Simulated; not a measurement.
# 1T-MnSe2 monolayer in a perpendicular field, part 2 of 2

Aim: how the 1T-MnSe2 monolayer screens a field along its normal, and what the field does to its bands. A positive field points along +c.

Plane-wave DFT, PBE-D3(BJ), built-in PAW (set soft_1); PAW set soft_1.

So far. Step 2 (Relaxation): The lattice constant a goes from 3.490 to 3.411 Å.

### 3. Atoms held, field 0

A sawtooth potential applies the field, turning back in the middle of the vacuum. With the dipole correction the typed value is the field outside the slab. The induced dipole is small, so the SCF threshold is tight.

The cell differs from the one that the last finished run ended in (c 36.761 → 20.919 Å).

File input.yaml:

```yaml
crystal:
  lattice:
    - [3.4105000657, 0.0, 0.0]
    - [-1.7052500328, 2.9535796965, 0.0]
    - [0.0, 0.0, 20.9189498071]
  atoms:
    - { symbol: Se, position: [0.6666666667, 0.3333333333, 0.4302319229], spin: -0.06 }
    - { symbol: Mn, position: [0.0, 0.0, 0.5], spin: 2.68 }
    - { symbol: Se, position: [0.3333333333, 0.6666666667, 0.5697680771], spin: -0.06 }
magnetization:
  spin_polarized: true
kpoints:
  mp_grid: { grid: [18, 18, 1] }
  band_path:
    path: [[0, 0, 0], [0.5, 0, 0], [0.33333333, 0.33333333, 0], [0, 0, 0]]
    npoints: 16
hamiltonian:
  xc: pbe
  dispersion: d3bj
  pseudopotentials: { kind: paw, paw: { folder: soft_1 } }
scf:
  occupations: { method: fermi_dirac, width: 0.02585 }
  convergence: { dr2_threshold: 1.0e-10 }
efield:
  axis: 3
  dipole_correction: true
  ramp_position: 0.97
  ramp_width: 0.06
  amplitude: 0
output:
  dos: { projected: true, e_range: [-6, 5] }
  write_potential: true
  write_density: true
  volumetric_format: npy
  elf: true
```

Started as:

```bash
$ dft run input.yaml --threads 2 --pin off --max-ram 3072MiB --backend cpu --events-out ev --progress --plain --runs-dir out
```

Numbers of over 12 decimals in the logs are rounded to 6 here.

Log:

```text
[...]
Crystal: 3 atoms, lattice volume = 210.720 Å³
Basis set: ecut = 420 eV, 4089 PW (Γ)
Bands: 30, of which v1, the nominal top of the filled ones, is band 24 counted from 1 (23 counted from 0)
Symmetry: 6 space group operations
k-points: 37 of 324 (time reversal used)
[...]
Starting moments: Σ|m| = 2.8 μB on 3 of 3 sites
[...]
SCF iter   1: F=—  HF=-14838.227457 eV  |F-HF|=—  |Δ(HF+E_count)|=         —  Δρ=1.37e-2 (↑1.29e-2 ↓1.37e-2)  dr2=8.02e-1  dr2_m=2.37e-1  M=2.683 μB ∫|m|=3.084 μB  β_m=1.00  ethr=1.62e-3  p=0.000 e·Å  D=3.62e-14 V/Å  ΔV_dip=-0.00 eV  dr2_dipole=6.64e-10  V_vac-E_F(+/−)=5.57/5.57 eV  ⟨swp⟩=1.0  Hψ=14175  notcnv=0
[...]
efield: sawtooth ramp at fractional position 0.9700 (set: `efield.ramp_position`, or a place that a band, a saddle search or an elastic batch's reference lends), width 0.0600; the density the first Hamiltonian is built on has a dipole p = 0.000 e·Å; the dipole correction subtracts the counter field D = 3.62e-14 V/Å, which shifts the + side's vacuum level by -0.00 eV against the − side's; the planar-averaged density in the ramp window peaks in size at 1.1e-5 e/Å³
[...]
SCF iter   2: F=—  HF=-14838.557200 eV  |F-HF|=—  |Δ(HF+E_count)|=   3.30e-1  Δρ=4.75e-3 (↑4.75e-3 ↓4.73e-3)  dr2=1.37e-1  dr2_m=5.33e-3  M=2.705 μB ∫|m|=3.155 μB  β_m=0.38  ethr=1.62e-3  p=0.000 e·Å  D=3.89e-6 V/Å  ΔV_dip=-0.00 eV  dr2_dipole=1.45e-12  V_vac-E_F(+/−)=5.02/5.02 eV  ⟨swp⟩=3.3  Hψ=4103  notcnv=0  defer=33
density mixer auto → msr1: a metal under ldos (density of states about μ 0.80 of a free-electron gas's, 14 screened modes)
SCF iter   3: F=—  HF=-14838.964598 eV  |F-HF|=—  |Δ(HF+E_count)|=   4.07e-1  Δρ=3.08e-3 (↑2.86e-3 ↓3.08e-3)  dr2=2.10e-2  dr2_m=8.74e-3  M=2.716 μB ∫|m|=3.155 μB  β_m=0.62  ethr=2.91e-4  p=-0.000 e·Å  D=-1.65e-6 V/Å  ΔV_dip=0.00 eV  dr2_dipole=9.18e-10  V_vac-E_F(+/−)=4.87/4.87 eV  ⟨swp⟩=3.2  Hψ=3553  notcnv=0  defer=95
[...]
SCF iter  12: F=-14839.160755 eV  HF=-14839.160755 eV  |F-HF|=3.09e-11  |Δ(HF+E_count)|=  3.58e-10  Δρ=3.48e-8 (↑2.79e-8 ↓3.48e-8)  dr2=1.59e-11  dr2_m=1.61e-13  M=2.712 μB ∫|m|=3.083 μB  ethr=1.00e-12  p=0.000 e·Å  D=2.42e-7 V/Å  ΔV_dip=-0.00 eV  dr2_dipole=2.42e-12  V_vac-E_F(+/−)=5.04/5.04 eV  ⟨swp⟩=7.6  Hψ=7264  notcnv=0
SCF 1 converged in 12 iterations: F = -14839.160755 eV  dr2 = 1.59e-11
[...]
NSCF: frozen V_eff on 49 k-points
efield: sawtooth ramp at fractional position 0.9700 (kept from the solve that this one continues, or follows in the run), width 0.0600; the density the first Hamiltonian is built on has a dipole p = 0.000 e·Å; the dipole correction subtracts the counter field D = 2.42e-7 V/Å, which shifts the + side's vacuum level by -0.00 eV against the − side's; the planar-averaged density in the ramp window peaks in size at 1.1e-5 e/Å³
SCF converged after 12 iterations
Magnetization: 2.7115 μB (24.8558 up, 22.1442 down)
Absolute magnetization: 3.0800 μB (∫|ρ↑−ρ↓|, with the PAW one-centre terms)
[...]
Per-site moments (μB) at R_I (Å): [(-0.058799, 1.011024), (2.692385, 1.011024), (-0.058799, 1.011024)]
Free energy (F): -14839.160755 eV
[...]
Internal energy: -14839.158329 eV  (E = F + TS)
E sigma→0 (E₀):  -14839.159542 eV
Entropy (-TS):   -0.002426 eV (-0.809 meV/atom)
Fermi energy:    -0.700486 eV
Dipole field:    D = -0.000002 V/Å  (p = -0.000002 e·Å, saw-weighted, corrected)
Work function:   Φ+ = 5.0416 eV   Φ− = 5.0416 eV
Levels:          The Fermi level and band energies are counted from a zero that moves with the ramp; work functions are not
[...]
--- Band table (eV; the first three rows and the last of 74) ---
  k-point 0 ↑: bands = [... 20 lower, -3.2355, -2.7117, -2.3448, -0.1848, -0.1848, 1.4854, 1.4854, 3.5610, ... 2 higher]
  k-point 1 ↑: bands = [... 20 lower, -3.2598, -2.7358, -2.2621, -0.3879, -0.2199, 1.2377, 1.4423, 3.6393, ... 2 higher]
  k-point 2 ↑: bands = [... 20 lower, -3.3248, -2.8104, -2.0689, -0.8579, -0.3311, 0.6814, 1.3378, 3.8407, ... 2 higher]
  k-point 36 ↓: bands = [... 20 lower, -3.2606, -3.2606, 0.0948, 0.3842, 0.3842, 1.1925, 1.1925, 5.5909, ... 2 higher]
```

Elapsed: 44 s, on 2 threads of Arm Neoverse V1, shared host; peak memory 0.76 GiB.

Numbers from this step:

```
energy at zero smearing   : -14839.1595 eV
total moment              : 2.712 μB
site moments              : -0.05880, 2.692, -0.05880 μB
work function, upper face : 5.042 eV
dipole along the normal   : -2.09e-6 e·Å
```

Running mean over a fixed 2.8 Å (it still follows the layers) of the planar mean; the ramp of the sawtooth is left out. Table of electron's electrostatic potential energy less the Fermi level by z:

```csv
z (Å),electron's electrostatic potential energy less the Fermi level (eV)
3.0,5.04
3.5,5.04
4.0,5.04
4.5,5.04
5.0,5.04
5.5,5.03
6.0,4.99
6.5,4.82
7.0,4.07
7.5,2.67
8.0,1.15
8.5,-0.772
9.0,-3.46
9.5,-6.13
10.0,-7.11
10.5,-7.31
11.0,-7.04
11.5,-5.80
12.0,-2.97
12.5,-0.418
13.0,1.42
13.5,2.91
14.0,4.26
14.5,4.86
15.0,5.00
15.5,5.03
16.0,5.04
16.5,5.04
17.0,5.04
17.5,5.04
18.0,5.04
```

The density of states has structure finer than the step of the table below, so its rows give means over 0.25 eV, whole bins alone (the curve runs from -6 to 1.99 eV). Peaks (eV: height): total -4.570: 5.48, -3.630: 14.2, -2.610: 5.18, -2.310: 5.84, 1.000: 9.45, 1.090: 7.53, 1.250: 12.2; up -4.950: 4.10, -4.100: 3.81, -3.880: 4.11, -3.630: 13.7, -2.310: 3.70, -2.030: 3.60, 1.360: 4.82; down -4.620: 3.23, -3.460: 2.83, -2.610: 3.30, 0.310: 2.75, 1.000: 8.50, 1.090: 6.55, 1.250: 10.5.

Density of states against energy, zero at the Fermi level; means over each step; values in states/eV a cell:

```csv
energy (eV),total,up,down
-5.75,0.825,0.502,0.323
-5.50,1.21,0.741,0.474
-5.25,1.44,0.895,0.549
-5.00,2.70,1.89,0.809
-4.75,3.51,1.76,1.75
-4.50,2.91,1.14,1.77
-4.25,1.79,0.666,1.12
-4.00,3.00,2.55,0.447
-3.75,2.28,1.88,0.398
-3.50,4.40,3.19,1.20
-3.25,2.85,1.37,1.48
-3.00,3.12,1.29,1.84
-2.75,4.26,2.03,2.23
-2.50,3.89,1.89,2.00
-2.25,4.01,2.54,1.47
-2.00,3.02,1.95,1.07
-1.75,2.90,1.83,1.07
-1.50,3.29,1.93,1.36
-1.25,3.29,2.30,0.987
-1.00,1.48,0.996,0.481
-0.75,0.990,0.745,0.245
-0.50,0.713,0.546,0.167
-0.25,0.668,0.378,0.291
0.00,1.12,0.283,0.840
0.25,1.92,0.280,1.64
0.50,2.01,1.06,0.951
0.75,2.10,1.38,0.719
1.00,5.76,1.02,4.74
1.25,4.85,2.01,2.84
1.50,1.59,1.41,0.187
1.75,2.83,0.914,1.92
```

Projected DOS per atom over height of the atomic layer and energy from the Fermi level. Layers: Se Mn Se from below.

Ten even steps from '_' (0.17 states/eV) to '@' (4.61 states/eV), each cell a mean:
```
__::__
__..__
..@@..
__::__
__::__
__..__
______
______
..__..
::..::
..::..
..==..
::==::
..--..
......
..--..
..::..
..__..
--..--
..__..
______
______
```
Columns: height of the atomic layer (Å) from 9 to 11.9; rows upwards: energy from the Fermi level (eV) from -5.96 to 1.96.

Projected DOS per atom, spin up over height of the atomic layer and energy from the Fermi level. Layers: Se Mn Se from below.

Ten even steps from '0' (0.04 states/eV) to '9' (1.97 states/eV), each cell a mean:
```
101
232
121
121
000
000
000
101
222
242
141
191
151
151
131
282
252
010
323
111
111
000
```
Columns: height of the atomic layer (Å) from 9 to 11.9; rows upwards: energy from the Fermi level (eV) from -5.96 to 1.96.

Projected DOS per atom, spin down over height of the atomic layer and energy from the Fermi level. Layers: Se Mn Se from below.

Values in states/eV, 22 rows by 3 columns, each cell a mean:
```
0.30 0.97 0.30
0.04 0.25 0.04
0.37 4.18 0.37
0.08 0.70 0.08
0.08 1.21 0.08
0.05 0.70 0.05
0.03 0.12 0.03
0.07 0.10 0.07
0.30 0.11 0.30
0.53 0.17 0.53
0.43 0.18 0.43
0.55 0.24 0.55
0.72 0.92 0.72
0.63 0.64 0.63
0.60 0.34 0.60
0.23 0.14 0.23
0.18 0.10 0.18
0.57 0.21 0.57
0.83 0.21 0.83
0.30 0.14 0.30
0.19 0.10 0.19
0.08 0.04 0.08
```
Columns: height of the atomic layer (Å) from 9 to 11.9; rows upwards: energy from the Fermi level (eV) from -5.96 to 1.96.

Deep bands are left out, so band numbers here count from the lowest band kept and differ from the log's. The electronic bands at the labelled points (eV, zero at the Fermi level; # counts the bands kept):

```csv
point,up #8,up #9,up #10,up #11,down #5,down #6,down #7,down #8
Γ,0.52,0.52,2.19,2.19,0.09,0.09,0.46,0.46
halfway,-1.14,-0.25,0.57,1.80,-1.30,-1.12,0.05,1.13
M,-1.79,-1.51,1.38,1.70,-2.31,-1.49,-0.23,0.90
halfway,-1.73,-1.45,0.80,1.26,-2.54,-2.40,0.45,0.98
K,-1.52,-1.52,0.78,0.78,-2.56,-2.56,0.80,1.08
halfway,-1.21,-0.67,0.78,1.19,-2.10,-1.30,0.44,0.98
Γ,0.52,0.52,2.19,2.19,0.09,0.09,0.46,0.46
```

Spin density in the ca plane at fractional y = 0.000, with atoms of Mn within 0.2 Å of it.

Ten even steps from '0' (0.0 e/Å³) to '9' (4.7 e/Å³), each cell a mean:
```
00000000000000000000000264100000000000000000
00000000000000000000000010000000000000000000
00000000000000000000000000000000000000000000
00000000000000000000000000000000000000000000
00000000000000000000000000000000000000000000
00000000000000000000000000000000000000000000
00000000000000000000000000000000000000000000
00000000000000000000000132000000000000000000
00000000000000000000000497100000000000000000
```
Columns run along c (16.0 Å, from fractional 0.08 to 0.85 of the cell), rows up along a (3.4 Å). Atoms in or near the plane, at fractional coordinates: Mn at (0.50, 0.00).

Valence density in the ca plane at fractional y = 0.000, with atoms of Mn within 0.2 Å of it. It is the smooth field of the valence electrons, not physical close to the nuclei.

Values in units of 1e0 e/Å³, 5 rows by 16 columns, each cell a mean:
```
0.0 0.0 0.0 0.0 0.0 0.0 0.0 0.2 4.5 4.5 0.2 0.0 0.0 0.0 0.0 0.0
0.0 0.0 0.0 0.0 0.0 0.0 0.1 0.3 0.3 0.3 0.3 0.1 0.0 0.0 0.0 0.0
0.0 0.0 0.0 0.0 0.0 0.0 0.1 0.4 0.3 0.3 0.4 0.1 0.0 0.0 0.0 0.0
0.0 0.0 0.0 0.0 0.0 0.0 0.1 0.3 0.6 0.6 0.3 0.1 0.0 0.0 0.0 0.0
0.0 0.0 0.0 0.0 0.0 0.0 0.0 0.1 7.3 7.3 0.1 0.0 0.0 0.0 0.0 0.0
```
Columns run along c (16.0 Å, from fractional 0.08 to 0.85 of the cell), rows up along a (3.4 Å). Atoms in or near the plane, at fractional coordinates: Mn at (0.50, 0.00).

Electrostatic potential energy in the ca plane at fractional y = 0.000, with atoms of Mn within 0.2 Å of it. With pseudopotentials it is smooth inside the atoms' cores, unlike the true potential.

Values in eV, 5 rows by 16 columns, each cell a mean:
```
  4   4   4   4   4   4   4   1 -26 -26   1   4   4   4   4   4
  4   4   4   4   4   4   2  -3  -5  -5  -3   2   4   4   4   4
  4   4   4   4   4   4   1  -7  -1  -1  -7   1   4   4   4   4
  4   4   4   4   4   4   3  -1 -10 -10  -1   3   4   4   4   4
  4   4   4   4   4   4   4   1 -29 -29   1   4   4   4   4   4
```
Columns run along c (16.0 Å, from fractional 0.08 to 0.85 of the cell; values clipped at the 3rd and 97th percentile), rows up along a (3.4 Å). Atoms in or near the plane, at fractional coordinates: Mn at (0.50, 0.00).

The work function of the upper face is 5.04 eV.

### 4. Atoms held, field 0.1 V/Å

input.yaml, as its differences from that of step 3:

```diff
@@ -26,7 +26,6 @@
   dipole_correction: true
-  ramp_position: 0.97
-  ramp_width: 0.06
-  amplitude: 0
+  ramp_position: 0.9474
+  ramp_width: 0.1052
+  amplitude: 0.1
 output:
-  dos: { projected: true, e_range: [-6, 5] }
   write_potential: true
@@ -34,2 +33 @@
   volumetric_format: npy
-  elf: true
```

Log:

```text
[...]
Crystal: 3 atoms, lattice volume = 210.720 Å³
Basis set: ecut = 420 eV, 4089 PW (Γ)
Bands: 30, of which v1, the nominal top of the filled ones, is band 24 counted from 1 (23 counted from 0)
Symmetry: 6 space group operations
k-points: 37 of 324 (time reversal used)
[...]
Starting moments: Σ|m| = 2.8 μB on 3 of 3 sites
[...]
k-point 1 ↑: bands = [... 20 lower, -3.2603, -2.7366, -2.2624, -0.3884, -0.2205, 1.2372, 1.4419, 3.5372, ... 2 higher]
  k-point 2 ↑: bands = [... 20 lower, -3.3252, -2.8110, -2.0693, -0.8584, -0.3316, 0.6809, 1.3373, 3.7244, ... 2 higher]
  k-point 36 ↓: bands = [... 20 lower, -3.2688, -3.2534, 0.0943, 0.3834, 0.3839, 1.1910, 1.1930, 5.5896, ... 2 higher]
[key lines of the parts left out:]
SCF converged after 12 iterations
Magnetization: 2.7115 μB (24.8558 up, 22.1442 down)
Free energy (F): -14839.162218 eV
Fermi energy:    -0.700974 eV
Dipole field:    D = 0.025128 V/Å  (p = 0.029262 e·Å, saw-weighted, corrected)
```

The job ended after 44 s (2 threads; peak memory 0.76 GiB).

The dipole is 0.0293 e·Å.

### 5. Single point, field -0.1 V/Å

input.yaml, as its differences from that of step 4:

```diff
@@ -28,3 +28,3 @@
   ramp_width: 0.1052
-  amplitude: 0.1
+  amplitude: -0.1
 output:
```

Log:

```text
[...]
Crystal: 3 atoms, lattice volume = 210.720 Å³
Basis set: ecut = 420 eV, 4089 PW (Γ)
Bands: 30, of which v1, the nominal top of the filled ones, is band 24 counted from 1 (23 counted from 0)
Symmetry: 6 space group operations
k-points: 37 of 324 (time reversal used)
[...]
Starting moments: Σ|m| = 2.8 μB on 3 of 3 sites
[...]
k-point 1 ↑: bands = [... 20 lower, -3.2603, -2.7366, -2.2624, -0.3884, -0.2205, 1.2372, 1.4419, 3.5372, ... 2 higher]
  k-point 2 ↑: bands = [... 20 lower, -3.3252, -2.8110, -2.0693, -0.8584, -0.3316, 0.6809, 1.3373, 3.7244, ... 2 higher]
  k-point 36 ↓: bands = [... 20 lower, -3.2688, -3.2534, 0.0943, 0.3834, 0.3839, 1.1910, 1.1930, 5.5896, ... 2 higher]
[key lines of the parts left out:]
SCF converged after 13 iterations
Magnetization: 2.7115 μB (24.8558 up, 22.1442 down)
Free energy (F): -14839.162218 eV
Fermi energy:    -0.700976 eV
Dipole field:    D = -0.025128 V/Å  (p = -0.029262 e·Å, saw-weighted, corrected)
```

Elapsed: 43 s, on 2 threads; peak memory 0.76 GiB.

The dipole is -0.0293 e·Å.

### 6. Response, atoms held

This step: plane-wave DFT, PBE-D3(BJ), built-in PAW (set soft_1); response to a field along the normal, atoms held; PAW set soft_1.

The dipoles give the slope, and the difference of two potentials shows where the field is screened.

Numbers from this step:

- equivalent conductor thickness p/(ε₀AE): 5.256 Å
- distance between the outer atoms: 2.919 Å

The dipole of the cell by applied field:

```csv
applied field (V/Å),dipole of the cell (e·Å)
-0.1000,-0.0293
0.0000,-2.1e-6
0.1000,0.0293
```

The total moment stays at 2.71 μB for applied field from -0.1 to 0.1 V/Å.

Local field over the applied field, running mean. From the potentials at -0.1 and 0.1 V/Å; running mean over 2.5 Å. The local field over applied field by z:

```csv
z (Å),local field over applied field
4.5,0.998
5.0,0.995
5.5,0.985
6.0,0.960
6.5,0.900
7.0,0.784
7.5,0.621
8.0,0.443
8.5,0.268
9.0,0.130
9.5,0.0553
10.0,0.0215
10.5,0.0101
11.0,0.0256
11.5,0.0633
12.0,0.148
12.5,0.295
13.0,0.472
13.5,0.649
14.0,0.806
14.5,0.913
15.0,0.966
15.5,0.987
16.0,0.996
16.5,0.999
```

Electrons, planar mean, per unit field. The induced electron density by z:

z (Å), induced electron density (e/Å³ per V/Å) and a bar from the least value:
```
      4.5    0.00001 ###############
      5.0    0.00002 ###############
      5.5    0.00007 ###############
      6.0    0.00019 ################
      6.5    0.00051 #################
      7.0    0.00126 ####################
      7.5    0.00264 ##########################
      8.0    0.00356 ##############################
      8.5    0.00168 ######################
      9.0    0.00085 ###################
      9.5    0.00054 #################
     10.0   -0.00076 ############
     10.5    0.00007 ###############
     11.0    0.00069 ##################
     11.5   -0.00070 ############
     12.0   -0.00091 ###########
     12.5   -0.00204 ######
     13.0   -0.00355 
     13.5   -0.00239 #####
     14.0   -0.00110 ##########
     14.5   -0.00044 #############
     15.0   -0.00016 ##############
     15.5   -0.00006 ###############
     16.0   -0.00002 ###############
     16.5   -0.00001 ###############
```

By hand: between -0.1 and 0.1 V/Å the dipole changes by 0.05852 e·Å, a slope of 0.2926 e·Å²/V. A perfect conductor of thickness t has p = ε₀AEt, so t = 180.95 × 0.2926 / 10.073 = 5.26 Å (e/ε₀ = 180.95 V·Å, A in Å²).

The induced dipole is that of a conductor 5.26 Å thick.

### 7. Outcome

```json
{
 "gap without field": "none",
 "work function, upper face": "5.04 eV",
 "equivalent conductor thickness, atoms held": "5.26 Å"
}
```

**Reading.** The induced dipole equals that of a perfect conductor 5.26 Å thick, while the outer atoms lie 2.92 Å apart. There is no gap over 0.03 eV, with or without the field. For an open d or f shell that can be the fault of a semilocal functional without a Hubbard term. The magnetic order is the one reached from the typed start; other orders were not compared. Spin-orbit coupling is left out.

[Logs are printed without paths, hosts, clocks, repeated set-up lines and the standing remarks that a program may print on its own settings, such as how far it seeks lower states.]

[Hosts, paths, dates, database ids (printed as entryN), source tags and the programs' standing remarks are cut or masked in the printed files.]

[Maps of the electrostatic potential energy from the program leave out the sawtooth potential of an applied field or a dipole correction, so their vacuum need not be flat; planar profiles and work functions include it.]

[The density of states shown here was stored with 400 of the rows of the run's finer table, so its peaks can read low, often by over a quarter, or be missed, and its means over a window can be off by a tenth or more.]
